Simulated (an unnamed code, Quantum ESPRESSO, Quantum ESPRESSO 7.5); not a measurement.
# Work function of Mg(0001), 4 layers, one monolayer of Cl on fcc sites

Wanted: work functions and the surface dipole of Mg(0001), 4 layers, one monolayer of Cl on fcc sites at several levels.

Method: plane-wave DFT, PBE, GBRV ultrasoft pseudopotentials (geometry and cross-check by the unnamed code with PAW datasets; geometry under PBE), in Quantum ESPRESSO 7.5.

Most raw output is cut from this account.

**1. The structure**

The cell holds 5 atoms: 4 Mg and 1 Cl. Cell: a = 3.210 Å, b = 3.210 Å, c = 26.820 Å, α = 90.0°, β = 90.0°, γ = 60.0°. It derives from Mg. Vacuum lies along c.

This run has no spin polarisation although its electron count is odd. A spin-polarised state was not tried and may lie lower.

**2. Geometry from the unnamed code**

A relaxation in the unnamed code fixes the structure of this slab for the runs on it.

input.yaml reads:

```yaml
crystal:
  lattice:
    - [3.21, 0.0, 0.0]
    - [1.605, 2.7799415461, 0.0]
    - [0.0, 0.0, 26.81956]
  atoms:
    - { symbol: Mg, position: [0.6666666667, 0.6666666667, 0.3094756215] }
    - { symbol: Mg, position: [0.0, 0.0, 0.4066628983] }
    - { symbol: Mg, position: [0.6666666667, 0.6666666667, 0.503850175] }
    - { symbol: Mg, position: [0.0, 0.0, 0.6010374518] }
    - { symbol: Cl, position: [0.3333333333, 0.3333333333, 0.6596397179] }
kpoints:
  mp_grid: { grid: [12, 12, 1] }
hamiltonian:
  xc: pbe
scf:
  occupations: { method: fermi_dirac, width: 0.1 }
  convergence: { dr2_threshold: 1.0e-08 }
efield:
  axis: 3
  dipole_correction: true
  ramp_position: 0.97
  ramp_width: 0.04
relax:
  f_tol: 0.01
  constraints: [{ sites: [0, 1] }]
output:
  write_potential: true
  write_density: true
  volumetric_format: npy
```

The run is started by

```sh
$ dft run input.yaml --threads 4 --pin off --max-ram 8192MiB --backend cpu --events-out ev --progress --plain --runs-dir out
```

Run time: 8.3 s. Hardware: 4 threads of Intel Xeon Platinum 8375C at 2.90GHz (Ice Lake), shared host; peak memory 0.59 GiB; 27 s of CPU time.

Step by step:

```
step  energy less that of the first step (eV)  largest force component (eV/Å)
   1                                   0.0000                          0.0727
   2                                  -0.0029                          0.0457
   3                                  -0.0032                          0.0054
```

The atoms that moved most (Å):

```csv
atom,dx,dy,dz,length
Cl5,0.000,0.000,-0.076,0.076
Mg4,0.000,0.000,-0.073,0.073
Mg3,0.000,0.000,-0.022,0.022
```

Final coordinates:

```cif
data_structure
_symmetry_space_group_name_H-M 'P 1'
_symmetry_Int_Tables_number 1
_cell_length_a 3.2100
_cell_length_b 3.2100
_cell_length_c 26.8196
_cell_angle_alpha 90.000
_cell_angle_beta 90.000
_cell_angle_gamma 60.000
_cell_volume 239.33
loop_
_atom_site_label
_atom_site_type_symbol
_atom_site_fract_x
_atom_site_fract_y
_atom_site_fract_z
_atom_site_occupancy
Mg1 Mg 0.66667 0.66667 0.30948 1
Mg2 Mg 0.00000 0.00000 0.40666 1
Mg3 Mg 0.66667 0.66667 0.50301 1
Mg4 Mg 0.00000 0.00000 0.59830 1
Cl5 Cl 0.33333 0.33333 0.65679 1
```

 Held were the atoms numbered 1 and 2; the forces quoted are those on the free ones.

Read from the output:

```
free energy                     : -8776.5118 eV
energy at zero smearing         : -8776.4865 eV
smearing term TS                : 0.05059 eV
Fermi energy                    : 0.3542 eV
symmetry operations             : 6
work function of the upper face : 4.883 eV
work function of the lower face : 3.761 eV
dipole along the normal         : -0.05537 e·Å
```

**3. Self-consistent run**

The two faces differ, so the slab has a dipole. tefield with eamp = 0 and dipfield cancel the false field of the periodic images; the ramp (emaxpos, eopreg) must lie in the vacuum. pw.x drops all symmetry for this, which costs k-points.

Level of this step: plane-wave DFT, PBE, GBRV ultrasoft pseudopotentials (Quantum ESPRESSO 7.5).

scf.in reads:

```
&control
  prefix = 'scf'
  outdir = './out'
  pseudo_dir = './pseudo'
  calculation = 'scf'
  tprnfor = .true.
  tefield = .true.
  dipfield = .true.
/
&system
  ibrav = 0
  nat = 5
  ntyp = 2
  ecutwfc = 40
  ecutrho = 200
  occupations = 'smearing'
  smearing = 'mv'
  degauss = 0.02
  edir = 3
  emaxpos = 0.97
  eopreg = 0.04
  eamp = 0.0
/
&electrons
  conv_thr = 1e-07
  mixing_beta = 0.4
  electron_maxstep = 120
  mixing_mode = 'local-TF'
/
ATOMIC_SPECIES
  Mg  24.3050  mg_pbe_v1.4.uspp.F.UPF
  Cl  35.4500  cl_pbe_v1.4.uspp.F.UPF
CELL_PARAMETERS angstrom
  3.20999999997226 0.00000000000000 0.00000000000000
  1.60499999998613 2.77994154612402 0.00000000000000
  0.00000000000000 0.00000000000000 26.81956000000000
ATOMIC_POSITIONS crystal
  Mg  0.666666666667 0.666666666667 0.309475621500
  Mg  -0.000000000000 -0.000000000000 0.406662898300
  Mg  0.666666666667 0.666666666667 0.503013313158
  Mg  -0.000000000000 -0.000000000000 0.598300791258
  Cl  0.333333333333 0.333333333333 0.656789154435
K_POINTS automatic
  12 12 1 0 0 0
```

The run is started by

```sh
$ OMP_NUM_THREADS=1 mpirun -n 4 pw.x -nk 4 -in scf.in > scf.out
```

Read from the output:

| Property | Result |
| --- | --- |
| free energy | -7275.1894 eV |
| Fermi energy | 0.256 eV |
| dipole along the normal | -0.05598 e·Å |

The run needed 27 iterations to bring the estimated error under 1e-07 Ry; the largest force on any atom, held or free, is 0.02 eV/Å.

**4. Electrostatic potential**

plot_num = 11 writes the bare and Hartree potential. It leaves out exchange and correlation, which fade slowly, so it flattens close to the surface.

pot.in reads:

```
&inputpp
  prefix = 'scf'
  outdir = './out'
  filplot = 'pot.dat'
  plot_num = 11
/
```

The run is started by

```sh
$ OMP_NUM_THREADS=1 mpirun -n 4 pp.x -in pot.in > pot.out
```

This step gave:

```
work function of the upper face                                       : 4.894 eV
slope of the potential above                                          : 1.41e-5 eV/Å
upper vacuum line continued to the top atoms, over the Fermi level    : 4.894 eV
work function of the lower face                                       : 3.759 eV
slope of the potential below                                          : -3.93e-4 eV/Å
lower vacuum line continued to the bottom atoms, over the Fermi level : 3.757 eV
```

The potential energy, planar mean oscillates, so the rows of the table below give means over windows of 1 Å about each position, cut where the curve ends. Its maxima inside the range that stand out by 2 % of the span (Å: eV): 9.6: 1.04, 12.2: 1.01, 14.8: 1.05, 16.9: -3.64, 23.2: 4.89. Its minima: 8.3: -10.8, 11.0: -10.8, 13.5: -10.9, 16.1: -11.4, 17.5: -15.6.

Electrostatic potential energy of an electron, with the sawtooth; zero at the Fermi level. The potential energy, planar mean by z; means over each step:

```
z (Å)  potential energy, planar mean (eV)
    0                                3.84
    1                                3.76
    2                                3.76
    3                                3.76
    4                                3.76
    5                                3.73
    6                                3.49
    7                                1.58
    8                               -7.12
    9                               -2.85
   10                               -1.03
   11                               -8.27
   12                             -0.0527
   13                               -5.23
   14                               -4.91
   15                              -0.345
   16                               -8.95
   17                               -7.11
   18                               -7.31
   19                                4.19
   20                                4.87
   21                                4.89
   22                                4.89
   23                                4.89
   24                                4.89
   25                                4.89
   26                                4.77
```

Electrostatic potential energy in the ca plane at fractional y = 0.667, with atoms of Mg within 0.2 Å of it. With pseudopotentials it is smooth inside the atoms' cores, unlike the true potential.

Values in eV, 5 rows by 16 columns, each cell a mean:
```
 -6   1   0   0 -14 -10   1  -1   1   3   5   5   5   5   5   5
-11   2   2  -1 -21 -16   1   1   3   4   5   5   5   5   5   5
 -6   1   0   0 -14 -10   1  -1   1   3   5   5   5   5   5   5
  1  -2  -5   1  -1   0  -1  -6  -3   0   4   5   5   5   5   5
  1  -2  -5   1  -1   0  -1  -6  -3   0   4   5   5   5   5   5
```
Columns run along c (16.0 Å, from fractional 0.33 to 0.93 of the cell; values clipped at the 3rd and 97th percentile), rows up along a (3.2 Å). Atoms in or near the plane, at fractional coordinates: Mg at (0.50, 0.67).

The vacuum is flat to 0.4 meV/Å, so its level is well defined. Inside the slab the curve depends on the local part of the pseudopotentials; only the vacuum level has a meaning of its own.

**5. Planar and running averages**

A running mean over one period damps the atomic wiggles and leaves the mean of this pseudopotential's potential.

avg.in reads:

```
1
pot.dat
1.0
412
3
4.9256089384
```

The run is started by

```sh
$ OMP_NUM_THREADS=1 average.x < avg.in > avg.out
```

Electrostatic potential energy of an electron, with the sawtooth; zero at the Fermi level; window 2.6065 Å. Table of potential energy by z:

```
z (Å)  planar mean (eV)  running mean (eV)
  0.0              4.04               4.21
  0.5              3.76               3.99
  1.0              3.76               3.83
  1.5              3.76               3.76
  2.0              3.76               3.76
  2.5              3.76               3.76
  3.0              3.76               3.76
  3.5              3.76               3.76
  4.0              3.76               3.75
  4.5              3.75               3.74
  5.0              3.74               3.69
  5.5              3.69               3.54
  6.0              3.54               3.13
  6.5              3.11               2.06
  7.0              1.88             -0.285
  7.5             -1.14              -2.58
  8.0             -8.11              -3.50
  8.5             -9.44              -3.72
  9.0             -1.94              -3.71
  9.5             0.958              -3.69
 10.0            -0.265              -3.70
 10.5             -6.23              -3.71
 11.0             -10.5              -3.71
 11.5             -3.23              -3.74
 12.0             0.682              -3.81
 12.5             0.236              -3.81
 13.0             -4.86              -3.74
 13.5             -10.9              -3.71
 14.0             -4.43              -3.76
 14.5             0.435              -3.96
 15.0             0.467              -4.08
 15.5             -4.28              -4.17
 16.0             -11.4              -5.33
 16.5             -6.27              -8.19
 17.0             -4.57              -8.64
 17.5             -15.1              -6.14
 18.0             -7.54              -3.90
 18.5              2.46              -2.05
 19.0              4.46               1.47
 19.5              4.82               4.13
 20.0              4.88               4.76
 20.5              4.89               4.87
 21.0              4.89               4.89
 21.5              4.89               4.89
 22.0              4.89               4.89
 22.5              4.89               4.89
 23.0              4.89               4.89
 23.5              4.89               4.89
 24.0              4.89               4.89
 24.5              4.89               4.89
 25.0              4.89               4.88
 25.5              4.89               4.77
 26.0              4.88               4.57
 26.5              4.38               4.35
```

Where the running mean is not flat inside, average.x's window, rounded to the grid, doesn't match the spacings there.

**6. Density by pp.x**

plot_num = 0 writes the valence density.

rho.in reads:

```
&inputpp
  prefix = 'scf'
  outdir = './out'
  filplot = 'rho.dat'
  plot_num = 0
/
```

The run is started by

```sh
$ OMP_NUM_THREADS=1 mpirun -n 4 pp.x -in rho.in > rho.out
```

This step gave:

```
electrons by integration : 47.00 e
```

The valence density, planar mean oscillates, so the rows of the table below give means over windows of 2.57 Å about each position, cut where the curve ends. Its maxima inside the range that stand out by 2 % of the span (Å: e/Å³): 8.3: 1.69, 11.0: 1.67, 13.5: 1.68, 16.1: 1.66, 17.3: 0.553. Its minima: 9.6: 0.0885, 12.2: 0.0925, 15.0: 0.101, 16.7: 0.262.

Mean over planes. The valence density, planar mean by z; means over each step:

```csv
z (Å),"valence density, planar mean (e/Å³)"
3.85,1.5e-4
6.42,0.0279
8.99,0.434
11.56,0.436
14.13,0.438
16.70,0.632
19.27,0.0815
21.84,1.7e-5
```

Valence density in the ca plane at fractional y = 0.667, with atoms of Mg within 0.2 Å of it. It is the smooth field of the valence electrons, not physical close to the nuclei.

Ten steps, logarithmic in the rise over the least value, from '0' (0 e/Å³) to '9' (35 e/Å³), each cell a mean:
```
00000000000011100000000010000000000000000000
20000000000267410000000000000000000000000000
30000000000289610000000000000000000000000000
20000000000156410000000000000000000000000000
00000000000011000000000111000000000000000000
00000000000000000000001121100000000000000000
00000000000000000000001222100000000000000000
00000000000000000000001111100000000000000000
```
Columns run along c (16.0 Å, from fractional 0.33 to 0.93 of the cell), rows up along a (3.2 Å). Atoms in or near the plane, at fractional coordinates: Mg at (0.50, 0.67).

The density integrates to 47.000 electrons, as the 47 of the input ask.

**7. Projections on atomic orbitals**

projwfc.x splits the states by atom and orbital; the spilling says how much the atomic basis misses.

pdos.in reads:

```
&projwfc
  prefix = 'scf'
  outdir = './out'
  filpdos = 'pdos'
  Emin = -7.744
  Emax = 4.256
  DeltaE = 0.1
  ngauss = 0
  degauss = 0.01
/
```

The run is started by

```sh
$ OMP_NUM_THREADS=1 mpirun -n 4 projwfc.x -in pdos.in > pdos.out
```

Numbers from this step:

- spilling of the projection: 0.0425

Projected DOS an atom over height of the atomic layer and energy from the Fermi level. Columns are the atomic layers from the bottom up.

Values in states/eV, 22 rows by 5 columns, each cell a mean:
```
0.15 0.18 0.14 0.18 0.05
0.18 0.07 0.07 0.13 0.04
0.20 0.13 0.10 0.15 0.04
0.08 0.15 0.15 0.12 0.04
0.19 0.14 0.15 0.20 0.06
0.18 0.16 0.17 0.19 0.06
0.30 0.26 0.17 0.24 0.10
0.31 0.25 0.28 0.15 0.06
0.27 0.22 0.14 0.11 0.10
0.38 0.36 0.32 0.11 0.77
0.32 0.31 0.28 0.07 1.15
0.31 0.23 0.28 0.05 1.61
0.21 0.25 0.28 0.02 0.80
0.22 0.13 0.25 0.02 1.32
0.26 0.26 0.31 0.09 2.49
0.14 0.23 0.16 0.05 1.08
0.08 0.19 0.09 0.21 0.81
0.07 0.17 0.13 0.34 1.72
0.01 0.04 0.13 0.20 0.99
0.00 0.01 0.02 0.02 0.05
0.00 0.00 0.00 0.00 0.00
0.00 0.00 0.00 0.00 0.00
```
Columns: height of the atomic layer (Å) from 8.3 to 17.6 (not evenly spaced); rows upwards: energy from the Fermi level (eV) from -8 to 1.5.

The atomic orbitals miss 4.2 % of the occupied states, so charges and projections are rough.

**8. Ground state: open boundaries by the effective screening medium**

Open boundaries by another road: assume_isolated = 'esm' with bc1, the slab centred on z = 0.

esm.in reads:

```
&control
  prefix = 'esm'
  outdir = './out'
  pseudo_dir = './pseudo'
  calculation = 'scf'
  tprnfor = .true.
/
&system
  ibrav = 0
  nat = 5
  ntyp = 2
  ecutwfc = 40
  ecutrho = 200
  occupations = 'smearing'
  smearing = 'mv'
  degauss = 0.02
  assume_isolated = 'esm'
  esm_bc = 'bc1'
/
&electrons
  conv_thr = 1e-07
  mixing_beta = 0.4
  electron_maxstep = 120
  mixing_mode = 'local-TF'
/
ATOMIC_SPECIES
  Mg  24.3050  mg_pbe_v1.4.uspp.F.UPF
  Cl  35.4500  cl_pbe_v1.4.uspp.F.UPF
CELL_PARAMETERS angstrom
  3.20999999997226 0.00000000000000 0.00000000000000
  1.60499999998613 2.77994154612402 0.00000000000000
  0.00000000000000 0.00000000000000 26.81956000000000
ATOMIC_POSITIONS crystal
  Mg  0.666666666667 0.666666666667 -0.173656766467
  Mg  -0.000000000000 -0.000000000000 -0.076469489667
  Mg  0.666666666667 0.666666666667 0.019880925190
  Mg  -0.000000000000 -0.000000000000 0.115168403291
  Cl  0.333333333333 0.333333333333 0.173656766467
K_POINTS automatic
  12 12 1 0 0 0
```

The run is started by

```sh
$ OMP_NUM_THREADS=1 mpirun -n 4 pw.x -nk 4 -in esm.in > esm.out
```

This step gave:

| Property | Result |
| --- | --- |
| Fermi energy | -4.327 eV |
| vacuum line at the lower end of the cell, over the Fermi level | 3.752 eV |
| vacuum line at the upper end of the cell, over the Fermi level | 4.901 eV |

The potential energy, planar mean oscillates, so the rows of the table below give means over windows of 2.57 Å about each position, cut where the curve ends. Its maxima inside the range that stand out by 2 % of the span (Å: eV): -3.4: 1.04, -0.8: 1.01, 1.8: 1.05, 3.9: -3.62. Its minima: -4.7: -10.8, -2.0: -10.8, 0.6: -10.9, 3.1: -11.4, 4.7: -15.6.

Electrostatic potential energy of an electron; zero at the Fermi level. Table of potential energy, planar mean by z; means over each step:

| z (Å) | potential energy, planar mean (eV) |
| --- | --- |
| -12.12 | 3.75 |
| -9.55 | 3.75 |
| -6.98 | 3.17 |
| -4.41 | -3.79 |
| -1.84 | -3.77 |
| 0.73 | -3.77 |
| 3.30 | -6.75 |
| 5.87 | 0.152 |
| 8.44 | 4.90 |
| 11.01 | 4.90 |

The vacuum levels are read from the outermost 0.7 Å of the cell on either side.

The run needed 40 iterations to bring the estimated error under 1e-07 Ry; the largest force on any atom, held or free, is 0.02 eV/Å.

The upper level is 4.901 eV against 4.894 eV from the periodic run.

**9. Self-consistent run: PW91, GBRV ultrasoft**

The geometry stays; functional or pseudopotentials change.

Level of this step: plane-wave DFT, PW91, GBRV ultrasoft pseudopotentials made under PBE (Quantum ESPRESSO 7.5). input_dft overrides the functional of the files.

gbrv-pw91.in is the input of step 8 with these lines changed:

```diff
@@ -1,3 +1,3 @@
 &control
-  prefix = 'esm'
+  prefix = 'gbrv-pw91'
   outdir = './out'
@@ -13,2 +13,3 @@
   ecutrho = 200
+  input_dft = 'pw91'
   occupations = 'smearing'
```

The run is started by

```sh
$ OMP_NUM_THREADS=1 mpirun -n 4 pw.x -nk 4 -in gbrv-pw91.in > gbrv-pw91.out
```

This step gave:

| Quantity | Value |
| --- | --- |
| free energy | -7280.1513 eV |
| Fermi energy | -4.351 eV |
| vacuum line at the lower end of the cell, over the Fermi level | 3.769 eV |
| vacuum line at the upper end of the cell, over the Fermi level | 4.933 eV |

The potential energy, planar mean oscillates, so the rows of the table below give means over windows of 2.57 Å about each position, cut where the curve ends. Its maxima inside the range that stand out by 2 % of the span (Å: eV): -3.4: 1.04, -0.8: 1.01, 1.8: 1.06, 3.9: -3.60. Its minima: -4.7: -10.8, -2.0: -10.8, 0.6: -10.9, 3.1: -11.4, 4.7: -15.6.

Electrostatic potential energy of an electron; zero at the Fermi level. Table of potential energy, planar mean by z; means over each step:

z (Å), potential energy, planar mean (eV) and a bar from the least value:
```
   -12.12        3.8 ###########################
    -9.55        3.8 ###########################
    -6.98        3.2 #########################
    -4.41       -3.8 ########
    -1.84       -3.8 ########
     0.73       -3.8 ########
     3.30       -6.7 
     5.87        0.2 ##################
     8.44        4.9 ##############################
    11.01        4.9 ##############################
```

The upper face goes from 4.901 eV (PBE, GBRV) to 4.933 eV, a change of +0.032 eV.

[end of part 1 of 2]

[Logs are printed without paths, hosts, clocks, repeated set-up lines and the standing remarks that a program may print on its own settings, such as how far it seeks lower states.]

[Hosts, paths, dates, database ids (printed as entryN), source tags and the programs' standing remarks are cut or masked in the printed files.]

[Maps of the electrostatic potential energy from the unnamed code leave out the sawtooth potential of an applied field or a dipole correction, so their vacuum need not be flat; planar profiles and work functions include it.]
